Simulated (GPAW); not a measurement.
## Zr2CO2 MXene monolayer: dipole along the normal against field, fitted and tested on a withheld row

System: Zr2CO2 MXene monolayer, 2 O, 2 Zr and 1 C in the cell. Cell as run: a = 3.282, b = 3.282, c = 20.642 Å, angles 90.0, 90.0, 120.0°, 5 atoms. From the study “Screening of a field by Zr2CO2 MXene monolayer”.

Method: GPAW, PAW setups; layer in a repeated cell with vacuum, relaxation of atoms and in-plane cell; induced dipole against applied field (GPAW 26.7.0). Settings shared by all rows: cutoff 500 eV. The levels nearest the Fermi level on the mesh lie 0.924 eV apart, so the slab is gapped there: the smearing puts the Fermi level inside the gap, and from either face the ionisation energy is the work function plus 0.44 eV. Both are Kohn-Sham levels on the mesh, and semilocal gaps are too small, so the affinity tends to come out too large and the ionisation energy too small. The layer's cell and atoms come from the relaxation; spin-orbit coupling and temperature are left out.

Computed values, one withheld:

```csv
field (V/Å),dipole along the normal (e·Å)
-0.2,-0.0576
-0.1,-0.0288
-0.05,-0.0144
0,0.0004
0.05,?
0.1,0.0288
0.2,0.0576
0.3,0.0864
```

Choose a law, fit it, and give the withheld dipole along the normal (field = 0.05 V/Å).

**Law.** In a weak field the induced dipole is proportional to the field, so the points should lie on a straight line whose intercept is the permanent dipole. In symbols, p = c0 + c1 F, with dipole along the normal in e·Å.

**Fit.** Least squares on 7 rows: the means are 0.0357143 for F and 0.0103429 for the value; the sums about the means are Sxx = 0.183571 and Sxy = 0.0528543. So c1 = Sxy/Sxx = 0.287922 and c0 = 0.0103429 − c1 × 0.0357143 = 5.9922e-5.

```csv
field (V/Å),computed,fit,computed − fit
-0.2,-0.0576,-0.05752,-0.00008
-0.1,-0.0288,-0.02873,-0.00007
-0.05,-0.0144,-0.01434,-0.00006
0,0.0004,0.00006,0.00034
0.1,0.0288,0.02885,-0.00005
0.2,0.0576,0.05764,-0.00004
0.3,0.0864,0.08644,-0.00004
```

The slope, 0.288 e Å²/V, is the response of the cell; times 14.40 eV Å it is a polarisability volume α of 4.15 Å³. Over the cell's area of 9.33 Å², 4πα/A = 5.58 Å, which in a slab model is d (1 − 1/ε).

**Prediction.** At field = 0.05 V/Å the law predicts 0.01446 e·Å. The computed value is 0.0144 e·Å, within one unit of its last digit of the prediction. The row lies between fitted rows, so this is an interpolation. The miss is of the size of the rounding of the printed values.

Wall times in the study that this comes from, which may hold more runs than are used here (GPAW, whole script, PBE, Zr2CO2, 5 atoms, k-mesh 12×12, cutoff 500 eV): 8 runs, 33 s to 2.1 min each, on 1 thread of AMD EPYC 9R14 (Zen 4), shared host.

[Logs are printed without paths, hosts, clocks, repeated set-up lines and the standing remarks that a program may print on its own settings, such as how far it seeks lower states.]

[Hosts, paths, dates, database ids (printed as entryN), source tags and the programs' standing remarks are cut or masked in the printed files.]
